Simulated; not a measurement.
# LiF (001) on Ag(100): work function and capacitance, part 3 of 6

Wanted: Δφ, ε and EOT of LiF (001) on Ag(100).

Plane-wave DFT, PBE-D3(BJ), built-in PAW.

So far, work function, upper face (eV): step 2 (the bare metal) 4.28; step 3 (6 atoms, units 1) 3.58.

### Step 7. Field on, atoms free, 6 atoms, units 1, field 0.1 V/Å

This step: plane-wave DFT, PBE-D3(BJ), built-in PAW.

Now the atoms may follow the field. A weak field makes forces of meV/Å to tens of meV/Å, so the force tolerance is set well below the usual one.

Input file input.yaml:

```yaml
crystal:
  lattice:
    - [2.84964033, 0.0, 0.0]
    - [0.0, 2.84964033, 0.0]
    - [0.0, 0.0, 26.3289638078]
  atoms:
    - { symbol: Ag, position: [0.5, 0.5, 0.341828872] }
    - { symbol: Ag, position: [0.0, 0.0, 0.4204237337] }
    - { symbol: Ag, position: [0.5, 0.5, 0.4994126119] }
    - { symbol: Ag, position: [0.0, 0.0, 0.5775080401] }
    - { symbol: Li, position: [0.5, 0.5, 0.6794473933] }
    - { symbol: F, position: [0.0, 0.0, 0.682372497] }
kpoints:
  mp_grid: { grid: [12, 12, 1] }
hamiltonian:
  xc: pbe
  dispersion: d3bj
scf:
  occupations: { method: fermi_dirac, width: 0.1 }
  convergence: { dr2_threshold: 1.0e-10 }
efield:
  axis: 3
  dipole_correction: true
  ramp_position: 0.97
  ramp_width: 0.06
  amplitude: 0.1
relax:
  f_tol: 0.001
  max_steps: 60
  constraints: [{ sites: [0, 1] }]
output:
  write_potential: true
  write_density: true
  volumetric_format: npy
```

On the command line:

```console
> dft run input.yaml --threads 4 --pin off --max-ram 12288MiB --backend cpu --events-out ev --progress --plain --runs-dir out
```

Numbers of over 12 decimals in the logs are rounded to 6 here.

What it wrote:

```text
[...]
Crystal: 6 atoms, lattice volume = 213.803 Å³
Basis set: ecut = 420 eV, 4195 PW (Γ), exchange–correlation on 40×40×360 points (8 copies of the dense FFT grid, shifted against one another)
Bands: 52, of which v1, the nominal top of the filled ones, is band 43 counted from 1 (42 counted from 0)
Symmetry: 8 space group operations
[...]
k-points: 28 of 144
[...]
SCF iter   1: F=—  HF=-31381.787576 eV  |F-HF|=—  |Δ(HF+E_count)|=         —  Δρ=5.54e-2  dr2=1.08e1  ethr=3.10e-3  p=0.053 e·Å  D=4.52e-2 V/Å  ΔV_dip=-1.19 eV  dr2_dipole=1.46e0  V_vac-E_F(+/−)=5.39/4.18 eV  ⟨swp⟩=8.7  Hψ=6194  notcnv=0  defer=18
[...]
SCF iter  14: F=-31379.310561 eV  HF=-31379.310561 eV  |F-HF|=2.84e-10  |Δ(HF+E_count)|=   1.05e-9  Δρ=1.82e-7  dr2=6.48e-11  ethr=1.00e-12  p=0.077 e·Å  D=6.54e-2 V/Å  ΔV_dip=-1.72 eV  dr2_dipole=3.05e-13  V_vac-E_F(+/−)=4.27/3.59 eV  ⟨swp⟩=7.0  Hψ=7188  notcnv=0
SCF 1 converged in 14 iterations: F = -31379.310561 eV  dr2 = 6.48e-11
[...]
relax step   1: F+E_penalty+E_count = -31379.31056101 eV  Δ(F+E_penalty+E_count) = +0.000e0 eV  max|allowed force component| = 4.691e-2 eV/Å  Δτ_max = 0.0000 Å  (14 SCF iters, accepted)
[...]
SCF iter   8: F=-31379.310775 eV  HF=-31379.310775 eV  |F-HF|=3.53e-10  |Δ(HF+E_count)|=   3.14e-9  Δρ=1.59e-7  dr2=5.00e-11  ethr=1.00e-12  p=0.084 e·Å  D=7.07e-2 V/Å  ΔV_dip=-1.86 eV  dr2_dipole=7.07e-12  V_vac-E_F(+/−)=4.13/3.59 eV  ⟨swp⟩=6.0  Hψ=8059  notcnv=0
SCF 2 converged in 8 iterations: F = -31379.310775 eV  dr2 = 5.00e-11
relax step   2: F+E_penalty+E_count = -31379.31077493 eV  Δ(F+E_penalty+E_count) = -2.139e-4 eV  max|allowed force component| = 1.383e-2 eV/Å  Δτ_max = 0.0118 Å  (8 SCF iters, accepted)
SCF iter   1: F=—  HF=-31379.310968 eV  |F-HF|=—  |Δ(HF+E_count)|=         —  Δρ=1.01e-4  dr2=7.26e-5  ethr=1.34e-6  p=0.084 e·Å  D=7.07e-2 V/Å  ΔV_dip=-1.86 eV  dr2_dipole=1.50e-5  V_vac-E_F(+/−)=4.13/3.59 eV  ⟨swp⟩=2.3  Hψ=2546  notcnv=0  defer=69
[...]
SCF iter   7: F=-31379.310800 eV  HF=-31379.310800 eV  |F-HF|=1.67e-10  |Δ(HF+E_count)|=   2.96e-9  Δρ=2.27e-7  dr2=8.40e-11  ethr=1.00e-12  p=0.082 e·Å  D=6.96e-2 V/Å  ΔV_dip=-1.83 eV  dr2_dipole=1.13e-12  V_vac-E_F(+/−)=4.16/3.59 eV  ⟨swp⟩=6.0  Hψ=8218  notcnv=0
SCF 3 converged in 7 iterations: F = -31379.310800 eV  dr2 = 8.40e-11
relax step   3: F+E_penalty+E_count = -31379.31079963 eV  Δ(F+E_penalty+E_count) = -2.471e-5 eV  max|allowed force component| = 6.694e-4 eV/Å  Δτ_max = 0.0034 Å  (7 SCF iters, accepted)
SCF iter   1: F=—  HF=-31379.310952 eV  |F-HF|=—  |Δ(HF+E_count)|=         —  Δρ=4.27e-5  dr2=9.25e-6  ethr=2.09e-7  p=0.082 e·Å  D=6.96e-2 V/Å  ΔV_dip=-1.83 eV  dr2_dipole=2.80e-7  V_vac-E_F(+/−)=4.16/3.59 eV  ⟨swp⟩=2.2  Hψ=2508  notcnv=0  defer=69
[...]
SCF iter   7: F=-31379.310800 eV  HF=-31379.310800 eV  |F-HF|=3.64e-11  |Δ(HF+E_count)|=  1.38e-10  Δρ=1.09e-7  dr2=2.96e-11  ethr=1.00e-12  p=0.082 e·Å  D=6.95e-2 V/Å  ΔV_dip=-1.83 eV  dr2_dipole=2.57e-12  V_vac-E_F(+/−)=4.16/3.59 eV  ⟨swp⟩=7.0  Hψ=6874  notcnv=0
SCF 4 converged in 7 iterations: F = -31379.310800 eV  dr2 = 2.96e-11
relax step   4: F+E_penalty+E_count = -31379.31080048 eV  Δ(F+E_penalty+E_count) = -8.533e-7 eV  max|allowed force component| = 4.896e-4 eV/Å  Δτ_max = 0.0014 Å  (7 SCF iters, accepted)
[...]
SCF converged after 7 iterations
Free energy (F): -31379.310800 eV
[...]
Internal energy: -31379.271101 eV  (E = F + TS)
E sigma→0 (E₀):  -31379.290951 eV
Entropy (-TS):   -0.039699 eV (-6.617 meV/atom)
Fermi energy:    3.618931 eV
Dipole field:    D = 0.069537 V/Å  (p = 0.082161 e·Å, saw-weighted, corrected)
Work function:   not extracted (applied field tilts the vacuum); planar V_es + V_field profile in the machine report
[...]
--- Forces (eV/Å), atoms counted from 1 ---
  atom   1  Ag     0.00000000     0.00000000    -0.01314240
  atom   2  Ag     0.00000000     0.00000000     0.01300836
  atom   3  Ag     0.00000000     0.00000000    -0.00009210
  atom   4  Ag     0.00000000     0.00000000    -0.00005382
  atom   5  Li    -0.00000000     0.00000000     0.00048958
  atom   6  F      0.00000000     0.00000000    -0.00021325
  max |Σ_I F_I| component: 3.62e-6 eV/Å
--- Band table (eV; the first three rows and the last of 28) ---
  k-point 0: bands = [... 39 lower, 0.5341, 0.6326, 0.6993, 0.6993, 0.9929, 3.4056, 4.8557, 6.6714, ... 5 higher]
  k-point 1: bands = [... 39 lower, 0.3884, 0.4585, 0.5821, 0.7224, 1.3140, 3.6142, 5.1460, 6.7877, ... 5 higher]
  k-point 2: bands = [... 39 lower, 0.3524, 0.3624, 0.5458, 0.7179, 1.8179, 4.1583, 5.8956, 7.1325, ... 5 higher]
  k-point 27: bands = [... 39 lower, 1.0839, 1.1551, 6.1227, 6.1227, 8.0079, 8.0079, 10.3664, 10.3664, ... 5 higher]
--- Relaxed structure (4 steps of the walk, 4 accepted, 0 SCFs on fresh bases) ---
  F+E_penalty+E_count = -31379.31080048 eV   max|allowed force component| = 4.896e-4 eV/Å
  atoms:
    - { symbol: Ag, position: [0.5, 0.5, 0.341829] }
    - { symbol: Ag, position: [0.0, 0.0, 0.420424] }
    - { symbol: Ag, position: [0.5, 0.5, 0.499405] }
    - { symbol: Ag, position: [0, 0.0, 0.577497] }
    - { symbol: Li, position: [0.5, 0.5, 0.679586] }
    - { symbol: F, position: [0, 0.0, 0.682102] }
```

It took 28 s on 4 threads of Arm Neoverse V1, shared host; peak memory 0.63 GiB; 1.8 min of CPU time.

The steps of the relaxation:

```csv
step,energy less that of the first step (eV),largest force component (eV/Å)
1,0.0000,0.0469
2,-0.0002,0.0138
3,-0.0002,0.0007
4,-0.0002,0.0005
```

The run keeps the 8 symmetry operations that it works with, so distortions that break them were not tested.

Final coordinates:

```cif
data_structure
_symmetry_space_group_name_H-M 'P 1'
_symmetry_Int_Tables_number 1
_cell_length_a 2.8496
_cell_length_b 2.8496
_cell_length_c 26.3290
_cell_angle_alpha 90.000
_cell_angle_beta 90.000
_cell_angle_gamma 90.000
_cell_volume 213.80
loop_
_atom_site_label
_atom_site_type_symbol
_atom_site_fract_x
_atom_site_fract_y
_atom_site_fract_z
_atom_site_occupancy
Ag1 Ag 0.50000 0.50000 0.34183 1
Ag2 Ag 0.00000 0.00000 0.42042 1
Ag3 Ag 0.50000 0.50000 0.49941 1
Ag4 Ag 0.00000 0.00000 0.57750 1
Li5 Li 0.50000 0.50000 0.67959 1
F6 F 0.00000 0.00000 0.68210 1
```

Numbers from this step:

```
energy at zero smearing : -31379.2910 eV
dipole along the normal : 0.08216 e·Å
```

The relaxation took 4 steps and lowered the energy by 2.4e-4 eV; the largest force on the free atoms ends at 4.9e-4 eV/Å.

The dipole is 0.0822 e·Å.

### Step 8. Relaxing in the field, 6 atoms, units 1, field -0.1 V/Å

The opposite sign, again from the field-free geometry; the difference of the two cancels what relaxes without a field.

Edit input.yaml of step 7 so:

```diff
@@ -25,3 +25,3 @@
   ramp_width: 0.06
-  amplitude: 0.1
+  amplitude: -0.1
 relax:
```

What it wrote:

```text
[...]
Crystal: 6 atoms, lattice volume = 213.803 Å³
Basis set: ecut = 420 eV, 4195 PW (Γ), exchange–correlation on 40×40×360 points (8 copies of the dense FFT grid, shifted against one another)
Bands: 52, of which v1, the nominal top of the filled ones, is band 43 counted from 1 (42 counted from 0)
Symmetry: 8 space group operations
[...]
k-points: 28 of 144
[...]
SCF iter   1: F=—  HF=-31381.761880 eV  |F-HF|=—  |Δ(HF+E_count)|=         —  Δρ=5.52e-2  dr2=1.07e1  ethr=3.10e-3  p=-0.053 e·Å  D=-4.51e-2 V/Å  ΔV_dip=1.19 eV  dr2_dipole=1.41e0  V_vac-E_F(+/−)=4.25/5.49 eV  ⟨swp⟩=9.1  Hψ=6303  notcnv=0  defer=17
[...]
SCF iter  14: F=-31379.304607 eV  HF=-31379.304607 eV  |F-HF|=6.18e-11  |Δ(HF+E_count)|=  8.37e-10  Δρ=1.66e-7  dr2=5.62e-11  ethr=1.00e-12  p=-0.018 e·Å  D=-1.50e-2 V/Å  ΔV_dip=0.39 eV  dr2_dipole=2.15e-13  V_vac-E_F(+/−)=2.83/4.86 eV  ⟨swp⟩=7.0  Hψ=7176  notcnv=0
SCF 1 converged in 14 iterations: F = -31379.304607 eV  dr2 = 5.62e-11
[...]
relax step   1: F+E_penalty+E_count = -31379.30460712 eV  Δ(F+E_penalty+E_count) = +0.000e0 eV  max|allowed force component| = 4.986e-2 eV/Å  Δτ_max = 0.0000 Å  (14 SCF iters, accepted)
[...]
SCF iter   8: F=-31379.304842 eV  HF=-31379.304842 eV  |F-HF|=1.80e-9  |Δ(HF+E_count)|=   3.90e-9  Δρ=1.92e-7  dr2=5.83e-11  ethr=1.00e-12  p=-0.024 e·Å  D=-2.06e-2 V/Å  ΔV_dip=0.54 eV  dr2_dipole=3.70e-12  V_vac-E_F(+/−)=2.98/4.86 eV  ⟨swp⟩=5.9  Hψ=8062  notcnv=0
SCF 2 converged in 8 iterations: F = -31379.304842 eV  dr2 = 5.83e-11
relax step   2: F+E_penalty+E_count = -31379.30484247 eV  Δ(F+E_penalty+E_count) = -2.353e-4 eV  max|allowed force component| = 1.485e-2 eV/Å  Δτ_max = 0.0143 Å  (8 SCF iters, accepted)
SCF iter   1: F=—  HF=-31379.305021 eV  |F-HF|=—  |Δ(HF+E_count)|=         —  Δρ=1.08e-4  dr2=8.48e-5  ethr=1.45e-6  p=-0.024 e·Å  D=-2.06e-2 V/Å  ΔV_dip=0.54 eV  dr2_dipole=2.11e-5  V_vac-E_F(+/−)=2.98/4.86 eV  ⟨swp⟩=2.3  Hψ=2640  notcnv=0  defer=67
[...]
SCF iter   8: F=-31379.304872 eV  HF=-31379.304872 eV  |F-HF|=1.02e-10  |Δ(HF+E_count)|=  3.38e-10  Δρ=7.59e-8  dr2=1.19e-11  ethr=1.00e-12  p=-0.023 e·Å  D=-1.93e-2 V/Å  ΔV_dip=0.51 eV  dr2_dipole=2.84e-14  V_vac-E_F(+/−)=2.94/4.86 eV  ⟨swp⟩=7.0  Hψ=7039  notcnv=0
SCF 3 converged in 8 iterations: F = -31379.304872 eV  dr2 = 1.19e-11
relax step   3: F+E_penalty+E_count = -31379.30487239 eV  Δ(F+E_penalty+E_count) = -2.992e-5 eV  max|allowed force component| = 7.158e-4 eV/Å  Δτ_max = 0.0033 Å  (8 SCF iters, accepted)
[...]
SCF converged after 8 iterations
Free energy (F): -31379.304872 eV
[...]
Internal energy: -31379.265259 eV  (E = F + TS)
E sigma→0 (E₀):  -31379.285066 eV
Entropy (-TS):   -0.039613 eV (-6.602 meV/atom)
Fermi energy:    3.610538 eV
Dipole field:    D = -0.019349 V/Å  (p = -0.022862 e·Å, saw-weighted, corrected)
Work function:   not extracted (applied field tilts the vacuum); planar V_es + V_field profile in the machine report
[...]
--- Forces (eV/Å), atoms counted from 1 ---
  atom   1  Ag    -0.00000000     0.00000000    -0.00976895
  atom   2  Ag    -0.00000000     0.00000000     0.01134567
  atom   3  Ag    -0.00000000     0.00000000    -0.00051906
  atom   4  Ag    -0.00000000     0.00000000    -0.00071581
  atom   5  Li    -0.00000000     0.00000000    -0.00034559
  atom   6  F     -0.00000000     0.00000000     0.00000176
  max |Σ_I F_I| component: 1.98e-6 eV/Å
--- Band table (eV; the first three rows and the last of 28) ---
  k-point 0: bands = [... 39 lower, 0.5250, 0.6253, 0.6907, 0.6907, 0.9793, 3.4041, 4.8501, 6.3603, ... 5 higher]
  k-point 1: bands = [... 39 lower, 0.3795, 0.4496, 0.5744, 0.7139, 1.3013, 3.6120, 5.1422, 6.4804, ... 5 higher]
  k-point 2: bands = [... 39 lower, 0.3407, 0.3552, 0.5371, 0.7094, 1.8055, 4.1556, 5.8959, 6.8390, ... 5 higher]
  k-point 27: bands = [... 39 lower, 1.0726, 1.1501, 6.1142, 6.1142, 7.9986, 7.9986, 10.3557, 10.3557, ... 5 higher]
--- Relaxed structure (3 steps of the walk, 3 accepted, 0 SCFs on fresh bases) ---
  F+E_penalty+E_count = -31379.30487239 eV   max|allowed force component| = 7.158e-4 eV/Å
  atoms:
    - { symbol: Ag, position: [0.5, 0.5, 0.341829] }
    - { symbol: Ag, position: [0.0, 0.0, 0.420424] }
    - { symbol: Ag, position: [0.5, 0.5, 0.499413] }
    - { symbol: Ag, position: [0, 0.0, 0.577534] }
    - { symbol: Li, position: [0.5, 0.5, 0.679456] }
    - { symbol: F, position: [0, 0.0, 0.682789] }
```

It took 24 s on 4 threads; peak memory 0.63 GiB.

Relaxation path:

```csv
step,energy less that of the first step (eV),largest force component (eV/Å)
1,0.0000,0.0499
2,-0.0002,0.0148
3,-0.0003,0.0007
```

Forces are held to the 8 operations that the run works with; a distortion that breaks them can't arise in this run.

The atoms that moved most (Å):

```csv
atom,dx,dy,dz,length
F6,0.000,0.000,0.011,0.011
```

This step gave:

| Quantity | Value |
| --- | --- |
| energy at zero smearing | -31379.2851 eV |
| dipole along the normal | -0.02286 e·Å |

The relaxation took 3 steps and lowered the energy by 2.7e-4 eV; the largest force on the free atoms ends at 7.2e-4 eV/Å.

The dipole is -0.0229 e·Å.

### Step 9. Response with the atoms relaxed, 6 atoms, units 1

This step: plane-wave DFT, PBE-D3(BJ), built-in PAW; a film on a metal in a field, atoms relaxed.

The two relaxed runs give the static response.

This step gave:

```
equivalent conductor thickness p/(ε₀AE) : 11.70 Å
distance between the outer atoms        : 8.977 Å
vacuum-equivalent thickness             : -1.119 Å
film thickness                          : 2.771 Å
```

Local field over the applied field, running mean. From the potentials at -0.1 and 0.1 V/Å; running mean over 2.069 and then 2.015 Å. Local field over applied field against z:

```csv
z (Å),local field over applied field
5,0.981
6,0.902
7,0.662
8,0.301
9,0.0545
10,-7.3e-4
11,8.9e-4
12,0.00223
13,-0.00222
14,-0.00262
15,0.0402
16,-0.0604
17,0.0260
18,0.343
19,0.415
20,0.673
21,0.973
22,0.998
```

From the metal's top layer to the film's top atom it is 2.8 Å, gap included. Seen from far outside, the potential is that of a bare conductor whose surface lies 1.12 Å over the top atom: the vacuum-equivalent thickness, -1.12 Å.

[end of part 3 of 6]

[Logs are printed without paths, hosts, clocks, repeated set-up lines and the standing remarks that a program may print on its own settings, such as how far it seeks lower states.]

[Hosts, paths, dates, database ids (printed as entryN), source tags and the programs' standing remarks are cut or masked in the printed files.]

[Maps of the electrostatic potential energy from the program leave out the sawtooth potential of an applied field or a dipole correction, so their vacuum need not be flat; planar profiles and work functions include it.]
